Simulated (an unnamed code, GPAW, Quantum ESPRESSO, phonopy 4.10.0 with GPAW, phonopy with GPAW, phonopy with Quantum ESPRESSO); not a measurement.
# LiCa (Pm-3m): converging finite-displacement phonons, part 2 of 2

Wanted: convergence of finite-displacement phonons of LiCa (Pm-3m).

Quantum ESPRESSO 7.5; DFT PBE, plane waves, GBRV ultrasoft pseudopotentials (first level; the others are named where they enter).

So far, highest optical zone-centre mode (no LO-TO term) (cm⁻¹): step 5 (force constants by phonopy, Quantum ESPRESSO PBE (own cell)) 257; step 7 (force constants by phonopy, cutoff 800 eV, PBE, phonopy 4.10.0 with GPAW) 258.

The structure was built from a prototype and need not be the compound's stable phase.

## (10) From forces to phonons, cutoff 200 eV

Level of this step: DFT PBE, scalar-relativistic, plane waves, GPAW PAW setups (phonopy 4.10.0 with GPAW).

phonons.py

```python
import numpy as np
import phonopy

ph = phonopy.load('phonopy_disp.yaml', produce_fc=False, is_nac=False)
f = np.load('forces.npy')
ph.forces = f - f.mean(axis=1, keepdims=True)
ph.produce_force_constants()
ph.symmetrize_force_constants()
ph.run_qpoints([[0, 0, 0]])
print('THz', np.round(ph.qpoints.frequencies[0], 3))
ph.set_irreps([0, 0, 0], degeneracy_tolerance=0.05)
ph.show_irreps()
```

Command:

```sh
> python phonons.py
```

The program printed:

```text
THz [-0.    -0.     0.     7.818  7.818  7.818]

-------------------------------
  Irreducible representations
-------------------------------
q-point: [0. 0. 0.]
Point group: m-3m
Point group at q-point: m-3m

Original rotation matrices:

     1         2         3         4         5         6
 --------  --------  --------  --------  --------  --------
  1  0  0  -1  0  0   0 -1  0   0  1  0  -1  0  0   1  0  0
  0  1  0   0 -1  0   1  0  0  -1  0  0   0 -1  0   0  1  0
  0  0  1   0  0 -1   0  0  1   0  0 -1   0  0  1   0  0 -1

     7         8         9        10        11        12
 --------  --------  --------  --------  --------  --------
[...]
13        14        15        16        17        18
 --------  --------  --------  --------  --------  --------
[...]
37        38        39        40        41        42
[...]
43        44        45        46        47        48
[...]
Transformation matrix:

 1.000  0.000  0.000
 0.000  1.000  0.000
 0.000  0.000  1.000

[...]
C4        S4       C4^2       sgh       C2        sgd
[...]
C4^2       sgh       C2        sgd       C3        S6
[...]
C2        sgd       C3        S6        C4        S4
[...]
C3        S6        C2        sgd       C3        S6
[...]
C4        S4        C3        S6        C4        S4
[...]
C3        S6        C2        sgd       C3        S6
 --------  --------  --------  --------  --------  --------
[...]
C2        sgd       C3        S6        C4        S4
 --------  --------  --------  --------  --------  --------
[...]
0  0 -1   0  0  1   0  0 -1   0  0  1   0  0 -1   0  0  1
  0 -1  0   0  1  0  -1  0  0   1  0  0   0  1  0   0 -1  0

Character table:

  1 (  -0.000): T1u
    ( 3,   0.0) ( 3, 180.0) ( 1,   0.0) ( 1, 180.0) ( 1, 180.0) ( 1,   0.0)
    ( 1,   0.0) ( 1, 180.0) ( 1, 180.0) ( 1,   0.0) ( 1, 180.0) ( 1,   0.0)
    ( 1, 180.0) ( 1,   0.0) ( 1, 180.0) ( 1,   0.0) ( 0,   0.0) ( 0,   0.0)
[...]
4 (   7.818): T1u
[...]
( 0,   0.0) ( 0,   0.0) ( 1, 180.0) ( 1,   0.0) ( 0,   0.0) ( 0,   0.0)
    ( 1, 180.0) ( 1,   0.0) ( 0,   0.0) ( 0,   0.0) ( 1,   0.0) ( 1, 180.0)
```

The highest optical mode goes from 257 cm⁻¹ in the first run to 261 cm⁻¹ in the same cell.

## (11) The two compared: Quantum ESPRESSO PBE GBRV ultrasoft 45 (own cell) and GPAW PBE 200

Worked out from the results:

```
root-mean-square difference : 3.72 cm⁻¹
largest difference          : 3.72 cm⁻¹
```

Optical modes, paired by symmetry label. Frequencies side by side, by row:

```
q (reciprocal lattice)  mode  Quantum ESPRESSO PBE GBRV ultrasoft 45 (own cell) (cm⁻¹)  GPAW PBE 200 (cm⁻¹)
                 0 0 0     4                                                     257.1                260.8
                 0 0 0     5                                                     257.1                260.8
                 0 0 0     6                                                     257.1                260.8
```

The largest difference on the solved modes is 3.7 cm⁻¹, 1.4 % of the first level's highest frequency, on a mode that goes from 257 to 261 cm⁻¹.

## (12) Displaced cells, cutoff 300 eV

forces.py

```python
import os
import numpy as np
from ase.io import read, write
from gpaw import GPAW, PW, FermiDirac
from glob import glob
from ase.parallel import parprint, world

def calculator(label):
    return GPAW(mode=PW(300), xc='PBE', kpts={'size': (10, 10, 10), 'gamma': True}, occupations=FermiDirac(0.1),
                convergence={'forces': 1e-4, 'density': 1e-7}, maxiter=200, txt=label + '.txt')

forces = []
for name in sorted(glob('POSCAR-*')):
    atoms = read(name, format='vasp')
    atoms.calc = calculator(name.replace('POSCAR', 'disp'))
    forces.append(atoms.get_forces())
    parprint(name, 'energy', round(atoms.get_potential_energy(), 6), 'eV  largest force', round(float(abs(forces[-1]).max()), 5), 'eV/A', flush=True)
if world.rank == 0:
    np.save('forces.npy', np.array(forces))
```

POSCAR

```
Ca Li
 1.0000000000000000
     3.9743182000000008    0.0000000000000000    0.0000000000000000
     0.0000000000000000    3.9743182000000008    0.0000000000000000
     0.0000000000000000    0.0000000000000000    3.9743182000000008
 Ca  Li 
   1   1
Direct
  0.0000000000000000  0.0000000000000000  0.0000000000000000
  0.5000000000000000  0.5000000000000000  0.5000000000000000
```

displace.py

```python
import phonopy
from phonopy.interface.calculator import read_crystal_structure, write_supercells_with_displacements

cell, info = read_crystal_structure('POSCAR', interface_mode='vasp')
ph = phonopy.Phonopy(cell, supercell_matrix=[1, 1, 1], primitive_matrix='P')
ph.generate_displacements(distance=0.02)
write_supercells_with_displacements('vasp', ph.supercell, ph.supercells_with_displacements)
ph.save('phonopy_disp.yaml')
print(len(ph.supercells_with_displacements), 'displaced supercells of', len(ph.supercell), 'atoms')
```

Command:

```sh
> python displace.py
> mpirun -n 4 gpaw python forces.py
```

The program printed:

```text
POSCAR-001 energy -3.712919 eV  largest force 0.02896 eV/A
POSCAR-002 energy -3.712919 eV  largest force 0.02895 eV/A
```

The largest force component is 0.029 eV/Å.

## (13) From forces to phonons, cutoff 300 eV

phonons.py is that of step 10.

Command:

```sh
> python phonons.py
```

The program printed:

```text
THz [0.    0.    0.    7.732 7.732 7.732]

-------------------------------
  Irreducible representations
-------------------------------
q-point: [0. 0. 0.]
Point group: m-3m
Point group at q-point: m-3m

Original rotation matrices:

     1         2         3         4         5         6
 --------  --------  --------  --------  --------  --------
  1  0  0  -1  0  0   0 -1  0   0  1  0  -1  0  0   1  0  0
  0  1  0   0 -1  0   1  0  0  -1  0  0   0 -1  0   0  1  0
  0  0  1   0  0 -1   0  0  1   0  0 -1   0  0  1   0  0 -1

     7         8         9        10        11        12
 --------  --------  --------  --------  --------  --------
[...]
13        14        15        16        17        18
 --------  --------  --------  --------  --------  --------
[...]
37        38        39        40        41        42
[...]
43        44        45        46        47        48
[...]
Transformation matrix:

 1.000  0.000  0.000
 0.000  1.000  0.000
 0.000  0.000  1.000

Rotation matrices after transformation matrix:

[...]
C4        S4       C4^2       sgh       C2        sgd
[...]
C4^2       sgh       C2        sgd       C3        S6
[...]
C2        sgd       C3        S6        C4        S4
[...]
C3        S6        C2        sgd       C3        S6
[...]
C4        S4        C3        S6        C4        S4
[...]
C3        S6        C2        sgd       C3        S6
 --------  --------  --------  --------  --------  --------
[...]
C2        sgd       C3        S6        C4        S4
 --------  --------  --------  --------  --------  --------
[...]
0  0 -1   0  0  1   0  0 -1   0  0  1   0  0 -1   0  0  1
  0 -1  0   0  1  0  -1  0  0   1  0  0   0  1  0   0 -1  0

Character table:

  1 (  -0.000): T1u
    ( 3,   0.0) ( 3, 180.0) ( 1,   0.0) ( 1, 180.0) ( 1, 180.0) ( 1,   0.0)
    ( 1,   0.0) ( 1, 180.0) ( 1, 180.0) ( 1,   0.0) ( 1, 180.0) ( 1,   0.0)
    ( 1, 180.0) ( 1,   0.0) ( 1, 180.0) ( 1,   0.0) ( 0,   0.0) ( 0,   0.0)
[...]
4 (   7.732): T1u
[...]
( 0,   0.0) ( 0,   0.0) ( 1, 180.0) ( 1,   0.0) ( 0,   0.0) ( 0,   0.0)
    ( 1, 180.0) ( 1,   0.0) ( 0,   0.0) ( 0,   0.0) ( 1,   0.0) ( 1, 180.0)
```

The highest optical mode goes from 257.1 cm⁻¹ in the first run to 257.9 cm⁻¹ in the same cell.

## (14) The two compared: Quantum ESPRESSO PBE GBRV ultrasoft 45 (own cell) and GPAW PBE 300

Modes are paired by rank here, not by symmetry.

Numbers from this step:

```yaml
root_mean_square_difference: 0.87 cm⁻¹
largest_difference: 0.87 cm⁻¹
```

Mode numbers are those of the first run; the acoustic modes at Γ are left out. Frequencies side by side, by row:

```
q (reciprocal lattice)  mode  Quantum ESPRESSO PBE GBRV ultrasoft 45 (own cell) (cm⁻¹)  GPAW PBE 300 (cm⁻¹)
                 0 0 0     4                                                     257.1                257.9
                 0 0 0     5                                                     257.1                257.9
                 0 0 0     6                                                     257.1                257.9
```

The largest difference on the solved modes is 0.87 cm⁻¹, 0.34 % of the first level's highest frequency.

## (15) Displaced cells, cutoff 400 eV

Changes to forces.py since step 12:

```diff
@@ -8,3 +8,3 @@
 def calculator(label):
-    return GPAW(mode=PW(300), xc='PBE', kpts={'size': (10, 10, 10), 'gamma': True}, occupations=FermiDirac(0.1),
+    return GPAW(mode=PW(400), xc='PBE', kpts={'size': (10, 10, 10), 'gamma': True}, occupations=FermiDirac(0.1),
                 convergence={'forces': 1e-4, 'density': 1e-7}, maxiter=200, txt=label + '.txt')
```

POSCAR is that of step 12.

displace.py is that of step 12.

Command:

```sh
> python displace.py
> mpirun -n 4 gpaw python forces.py
```

The program printed:

```text
POSCAR-001 energy -3.894202 eV  largest force 0.02895 eV/A
POSCAR-002 energy -3.894202 eV  largest force 0.02894 eV/A
```

The largest force component is 0.029 eV/Å.

## (16) Force constants by phonopy, cutoff 400 eV

phonons.py is that of step 13.

Command:

```sh
> python phonons.py
```

The program printed:

```text
THz [0.    0.    0.    7.731 7.731 7.731]

-------------------------------
  Irreducible representations
-------------------------------
q-point: [0. 0. 0.]
Point group: m-3m
Point group at q-point: m-3m

Original rotation matrices:

     1         2         3         4         5         6
 --------  --------  --------  --------  --------  --------
  1  0  0  -1  0  0   0 -1  0   0  1  0  -1  0  0   1  0  0
  0  1  0   0 -1  0   1  0  0  -1  0  0   0 -1  0   0  1  0
  0  0  1   0  0 -1   0  0  1   0  0 -1   0  0  1   0  0 -1

     7         8         9        10        11        12
 --------  --------  --------  --------  --------  --------
[...]
13        14        15        16        17        18
 --------  --------  --------  --------  --------  --------
[...]
37        38        39        40        41        42
[...]
43        44        45        46        47        48
[...]
Transformation matrix:

 1.000  0.000  0.000
 0.000  1.000  0.000
 0.000  0.000  1.000

Rotation matrices after transformation matrix:

[...]
C4        S4       C4^2       sgh       C2        sgd
[...]
C4^2       sgh       C2        sgd       C3        S6
[...]
C2        sgd       C3        S6        C4        S4
[...]
C3        S6        C2        sgd       C3        S6
[...]
C4        S4        C3        S6        C4        S4
[...]
C3        S6        C2        sgd       C3        S6
 --------  --------  --------  --------  --------  --------
[...]
C2        sgd       C3        S6        C4        S4
 --------  --------  --------  --------  --------  --------
[...]
0  0 -1   0  0  1   0  0 -1   0  0  1   0  0 -1   0  0  1
  0 -1  0   0  1  0  -1  0  0   1  0  0   0  1  0   0 -1  0

Character table:

  1 (   0.000): T1u
    ( 3,   0.0) ( 3, 180.0) ( 1,   0.0) ( 1, 180.0) ( 1, 180.0) ( 1,   0.0)
    ( 1,   0.0) ( 1, 180.0) ( 1, 180.0) ( 1,   0.0) ( 1, 180.0) ( 1,   0.0)
    ( 1, 180.0) ( 1,   0.0) ( 1, 180.0) ( 1,   0.0) ( 0,   0.0) ( 0,   0.0)
[...]
4 (   7.731): T1u
[...]
( 0,   0.0) ( 0,   0.0) ( 1, 180.0) ( 1,   0.0) ( 0,   0.0) ( 0,   0.0)
    ( 1, 180.0) ( 1,   0.0) ( 0,   0.0) ( 0,   0.0) ( 1,   0.0) ( 1, 180.0)
```

The highest optical mode goes from 257.1 cm⁻¹ in the first run to 257.9 cm⁻¹ in the same cell.

## (17) Side by side: Quantum ESPRESSO PBE GBRV ultrasoft 45 (own cell) and GPAW PBE 400

Modes are paired by rank here, not by symmetry.

Numbers from this step:

| Quantity | Value |
| --- | --- |
| root-mean-square difference | 0.84 cm⁻¹ |
| largest difference | 0.84 cm⁻¹ |

Mode numbers are those of the first run; the acoustic modes at Γ are left out. Frequencies side by side, by row:

```
q (reciprocal lattice)  mode  Quantum ESPRESSO PBE GBRV ultrasoft 45 (own cell) (cm⁻¹)  GPAW PBE 400 (cm⁻¹)
                 0 0 0     4                                                     257.1                257.9
                 0 0 0     5                                                     257.1                257.9
                 0 0 0     6                                                     257.1                257.9
```

The largest difference on the solved modes is 0.84 cm⁻¹, 0.33 % of the first level's highest frequency.

## (18) Displaced cells, cutoff 550 eV

Changes to forces.py since step 15:

```diff
@@ -8,3 +8,3 @@
 def calculator(label):
-    return GPAW(mode=PW(400), xc='PBE', kpts={'size': (10, 10, 10), 'gamma': True}, occupations=FermiDirac(0.1),
+    return GPAW(mode=PW(550), xc='PBE', kpts={'size': (10, 10, 10), 'gamma': True}, occupations=FermiDirac(0.1),
                 convergence={'forces': 1e-4, 'density': 1e-7}, maxiter=200, txt=label + '.txt')
```

POSCAR is that of step 15.

displace.py is that of step 15.

Command:

```sh
> python displace.py
> mpirun -n 4 gpaw python forces.py
```

The program printed:

```text
POSCAR-001 energy -3.92018 eV  largest force 0.02893 eV/A
POSCAR-002 energy -3.920181 eV  largest force 0.02892 eV/A
```

The largest force component is 0.029 eV/Å.

## (19) From forces to phonons, cutoff 550 eV

phonons.py is that of step 16.

Command:

```sh
> python phonons.py
```

The program printed:

```text
THz [-0.    -0.     0.     7.729  7.729  7.729]

-------------------------------
  Irreducible representations
-------------------------------
q-point: [0. 0. 0.]
Point group: m-3m
Point group at q-point: m-3m

Original rotation matrices:

     1         2         3         4         5         6
 --------  --------  --------  --------  --------  --------
  1  0  0  -1  0  0   0 -1  0   0  1  0  -1  0  0   1  0  0
  0  1  0   0 -1  0   1  0  0  -1  0  0   0 -1  0   0  1  0
  0  0  1   0  0 -1   0  0  1   0  0 -1   0  0  1   0  0 -1

     7         8         9        10        11        12
 --------  --------  --------  --------  --------  --------
[...]
13        14        15        16        17        18
 --------  --------  --------  --------  --------  --------
[...]
37        38        39        40        41        42
[...]
43        44        45        46        47        48
[...]
Transformation matrix:

 1.000  0.000  0.000
 0.000  1.000  0.000
 0.000  0.000  1.000

[...]
C4        S4       C4^2       sgh       C2        sgd
[...]
C4^2       sgh       C2        sgd       C3        S6
[...]
C2        sgd       C3        S6        C4        S4
[...]
C3        S6        C2        sgd       C3        S6
[...]
C4        S4        C3        S6        C4        S4
[...]
C3        S6        C2        sgd       C3        S6
 --------  --------  --------  --------  --------  --------
[...]
C2        sgd       C3        S6        C4        S4
 --------  --------  --------  --------  --------  --------
[...]
0  0 -1   0  0  1   0  0 -1   0  0  1   0  0 -1   0  0  1
  0 -1  0   0  1  0  -1  0  0   1  0  0   0  1  0   0 -1  0

Character table:

  1 (  -0.000): T1u
    ( 3,   0.0) ( 3, 180.0) ( 1,   0.0) ( 1, 180.0) ( 1, 180.0) ( 1,   0.0)
    ( 1,   0.0) ( 1, 180.0) ( 1, 180.0) ( 1,   0.0) ( 1, 180.0) ( 1,   0.0)
    ( 1, 180.0) ( 1,   0.0) ( 1, 180.0) ( 1,   0.0) ( 0,   0.0) ( 0,   0.0)
[...]
4 (   7.729): T1u
[...]
( 0,   0.0) ( 0,   0.0) ( 1, 180.0) ( 1,   0.0) ( 0,   0.0) ( 0,   0.0)
    ( 1, 180.0) ( 1,   0.0) ( 0,   0.0) ( 0,   0.0) ( 1,   0.0) ( 1, 180.0)
```

The highest optical mode goes from 257.1 cm⁻¹ in the first run to 257.8 cm⁻¹ in the same cell.

## (20) The two compared: Quantum ESPRESSO PBE GBRV ultrasoft 45 (own cell) and GPAW PBE 550

Modes are paired by rank here, not by symmetry.

Worked out from the results:

| Property | Result |
| --- | --- |
| root-mean-square difference | 0.75 cm⁻¹ |
| largest difference | 0.75 cm⁻¹ |

Mode numbers are those of the first run; the acoustic modes at Γ are left out. Frequencies side by side, by row:

```
q (reciprocal lattice)  mode  Quantum ESPRESSO PBE GBRV ultrasoft 45 (own cell) (cm⁻¹)  GPAW PBE 550 (cm⁻¹)
                 0 0 0     4                                                     257.1                257.8
                 0 0 0     5                                                     257.1                257.8
                 0 0 0     6                                                     257.1                257.8
```

The largest difference on the solved modes is 0.75 cm⁻¹, 0.29 % of the first level's highest frequency.

## (21) All levels side by side

Results are set side by side.

Optical modes at the zone centre, no LO-TO term. Levels:

```
                                            level  volume (Å³/atom)  highest (cm⁻¹)  median (cm⁻¹)  lowest optical (cm⁻¹)  imaginary modes
Quantum ESPRESSO PBE GBRV ultrasoft 45 (own cell)             31.39           257.1          257.1                  257.1                0
                                     GPAW PBE 800             31.39           257.8          257.8                  257.8                0
                                     GPAW PBE 200             31.39           260.8          260.8                  260.8                0
                                     GPAW PBE 300             31.39           257.9          257.9                  257.9                0
                                     GPAW PBE 400             31.39           257.9          257.9                  257.9                0
                                     GPAW PBE 550             31.39           257.8          257.8                  257.8                0
```

The highest mode spans 257.1 to 260.8 cm⁻¹ over the rows.

## (22) Outcome

```yaml
space_group_after_relaxation: Pm-3m
highest_and_lowest_optical_mode_quantum_espresso_pbe_gbrv_ultrasoft_45_own_cell: 257 and 257 cm⁻¹
highest_and_lowest_optical_mode_gpaw_pbe_800: 258 and 258 cm⁻¹
highest_and_lowest_optical_mode_gpaw_pbe_200: 261 and 261 cm⁻¹
highest_and_lowest_optical_mode_gpaw_pbe_300: 258 and 258 cm⁻¹
highest_and_lowest_optical_mode_gpaw_pbe_400: 258 and 258 cm⁻¹
highest_and_lowest_optical_mode_gpaw_pbe_550: 258 and 258 cm⁻¹
highest_optical_zone_centre_mode_no_lo_to_term_first_level: 257.1 cm⁻¹
```

What this shows: Beside GPAW PBE 800, GPAW PBE 200, GPAW PBE 300, GPAW PBE 400 and GPAW PBE 550 hold all modes within the tolerance of 3 cm⁻¹, so every setting tried is enough at that level. Against the plane-wave reference GPAW PBE 800 misses by 0.30 % of its highest frequency (root mean square), an offset that the series doesn't resolve (program, basis, potentials). With Quantum ESPRESSO PBE the optical modes of LiCa at the zone centre lie at 257 cm⁻¹, so it is stable at Γ. No row of the table has an imaginary mode at the zone centre; other wavevectors were not solved. All members share one cell. These are harmonic frequencies at zero temperature: anharmonic shifts and linewidths and thermal expansion are left out. In a metal the frequencies hang on the k mesh and the smearing, most of all near Kohn anomalies. The runs are without spin polarisation, although the cell has an odd electron count or an open d or f shell, so a magnetic state was not tested. The structure is a hypothetical one, built on a prototype. The electrons are smeared by 0.1 eV in the forces, which acts like an electron temperature; in a metal or semimetal, modes can move by several per cent with it and with the k mesh.

[Host names and launcher messages were left out of these logs when they were recorded.]

[Logs are printed without paths, hosts, clocks, repeated set-up lines and the standing remarks that a program may print on its own settings, such as how far it seeks lower states.]

[Hosts, paths, dates, database ids (printed as entryN), source tags and the programs' standing remarks are cut or masked in the printed files.]
